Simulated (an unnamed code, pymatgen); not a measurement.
# Bi3Pt4: diffraction from a script

Aim: the powder lines of Bi3Pt4, from the structure by a short script. A made-up structure: cell and coordinates come from a PBE relaxation of a made-up starting structure.

Library: pymatgen 2026.9.24; kinematic powder neutron diffraction, constant wavelength, bound coherent scattering lengths of natural elements, Lorentz factor 1/(sin² θ cos θ), nuclear scattering alone.

## Run 1: neutrons of λ = 1.494 Å

Contents of sample.cif:

```cif
data_sample
_cell_length_a 4.07431
_cell_length_b 4.07431
_cell_length_c 33.11281
_cell_angle_alpha 90.0000
_cell_angle_beta 90.0000
_cell_angle_gamma 120.0000
_space_group_name_H-M_alt 'R-3m'
_space_group_IT_number 166
loop_
_space_group_symop_operation_xyz
  'x,y,z'
  '-x,-y,-z'
  '-y,x-y,z'
  'y,-x+y,-z'
  '-x+y,-x,z'
  'x-y,x,-z'
  'y,x,-z'
  '-y,-x,z'
  'x-y,-y,-z'
  '-x+y,y,z'
  '-x,-x+y,-z'
  'x,x-y,z'
  'x+333333/1000000,y+666667/1000000,z+666667/1000000'
  '-x+333333/1000000,-y+666667/1000000,-z+666667/1000000'
  '-y+333333/1000000,x-y+666667/1000000,z+666667/1000000'
  'y+333333/1000000,-x+y+666667/1000000,-z+666667/1000000'
  '-x+y+333333/1000000,-x+666667/1000000,z+666667/1000000'
  'x-y+333333/1000000,x+666667/1000000,-z+666667/1000000'
  'y+333333/1000000,x+666667/1000000,-z+666667/1000000'
  '-y+333333/1000000,-x+666667/1000000,z+666667/1000000'
  'x-y+333333/1000000,-y+666667/1000000,-z+666667/1000000'
  '-x+y+333333/1000000,y+666667/1000000,z+666667/1000000'
  '-x+333333/1000000,-x+y+666667/1000000,-z+666667/1000000'
  'x+333333/1000000,x-y+666667/1000000,z+666667/1000000'
  'x+666667/1000000,y+333333/1000000,z+333333/1000000'
  '-x+666667/1000000,-y+333333/1000000,-z+333333/1000000'
  '-y+666667/1000000,x-y+333333/1000000,z+333333/1000000'
  'y+666667/1000000,-x+y+333333/1000000,-z+333333/1000000'
  '-x+y+666667/1000000,-x+333333/1000000,z+333333/1000000'
  'x-y+666667/1000000,x+333333/1000000,-z+333333/1000000'
  'y+666667/1000000,x+333333/1000000,-z+333333/1000000'
  '-y+666667/1000000,-x+333333/1000000,z+333333/1000000'
  'x-y+666667/1000000,-y+333333/1000000,-z+333333/1000000'
  '-x+y+666667/1000000,y+333333/1000000,z+333333/1000000'
  '-x+666667/1000000,-x+y+333333/1000000,-z+333333/1000000'
  'x+666667/1000000,x-y+333333/1000000,z+333333/1000000'
loop_
_atom_site_label
_atom_site_type_symbol
_atom_site_fract_x
_atom_site_fract_y
_atom_site_fract_z
_atom_site_occupancy
  Bi1 Bi 0.666667 0.333333 0.76747 1
  Bi2 Bi 0.000000 0.000000 0.000000 1
  Pt1 Pt 0.333333 0.666667 0.94998 1
  Pt2 Pt 0.333333 0.666667 0.81481 1
```

File run.py:

```python
from pymatgen.analysis.diffraction.neutron import NDCalculator
from pymatgen.core import Structure

s = Structure.from_file("sample.cif")
print(s.composition.formula, "|", len(s), "sites | density %.3f g/cm^3" % s.density)
calc = NDCalculator(wavelength=1.494)
pat = calc.get_pattern(s, two_theta_range=(0, 70))
print("2theta      d       I   hkl x multiplicity")
for tt, d, i, hkls in zip(pat.x, pat.d_hkls, pat.y, pat.hkls):
    if i >= 0.5:
        print("%7.3f %7.4f %7.2f  " % (tt, d, i) + " ".join("(" + " ".join(map(str, h["hkl"])) + ")x%d" % h["multiplicity"] for h in hkls))
```

```console
$ python run.py
```

```text
Bi9 Pt12 | 21 sites | density 14.727 g/cm^3
2theta      d       I   hkl x multiplicity
  7.761 11.0376    1.74  (0 0 0 3)x2
 26.610  3.2459    0.50  (1 0 -1 4)x12
 30.629  2.8283  100.00  (1 0 -1 7)x12
 36.043  2.4146    1.96  (1 0 -1 10)x12
 38.075  2.2901    2.59  (1 0 -1 11)x12
 42.409  2.0652    0.74  (1 0 -1 13)x12
 43.023  2.0372   55.74  (2 -1 -1 0)x6
 44.695  1.9646   45.12  (1 0 -1 14)x12
 47.916  1.8396    1.69  (0 0 0 18)x2
 49.474  1.7851    0.57  (1 0 -1 16)x12
 49.561  1.7822    0.55  (2 -1 -1 9)x12
 51.961  1.7052    2.29  (1 0 -1 17)x12
 53.732  1.6530   36.93  (2 0 -2 7)x12
 56.555  1.5768    8.42  (0 0 0 21)x2
 57.340  1.5570    0.88  (2 0 -2 10)x12
 58.783  1.5221    1.24  (2 0 -2 11)x12
 59.786  1.4988    0.88  (1 0 -1 20)x12
 63.772  1.4142   25.46  (2 0 -2 14)x12
 65.561  1.3797    0.79  (0 0 0 24)x2
 66.341  1.3653    6.11  (2 -1 -1 18)x12
 68.166  1.3330    0.60  (1 0 -1 23)x12
 69.679  1.3076    1.47  (2 0 -2 17)x12
```

Run time: 1.4 s on 4 threads of AMD EPYC 7B13 (Zen 3), with other jobs on the host, peak memory 0.16 GiB.

22 lines are printed; the strongest is 107 at 30.63° (d = 2.828 Å).

**Reading.** The cell of run 1 is trigonal, R-3m. All indices obey -h+k+l=3n, so the lattice is rhombohedrally centred (R). The space group sets no further condition on zones or rows. Absences alone leave R3, R-3, R32, R3m and R-3m; intensities must choose among them. pymatgen writes hexagonal indices with four numbers and prints one member of each family of equal d, which need not be the member that the centring allows; its multiplicities count absent members too.

[Logs are printed without paths, hosts, clocks, repeated set-up lines and the standing remarks that a program may print on its own settings, such as how far it seeks lower states.]

[A formula made up here can match a known compound.]
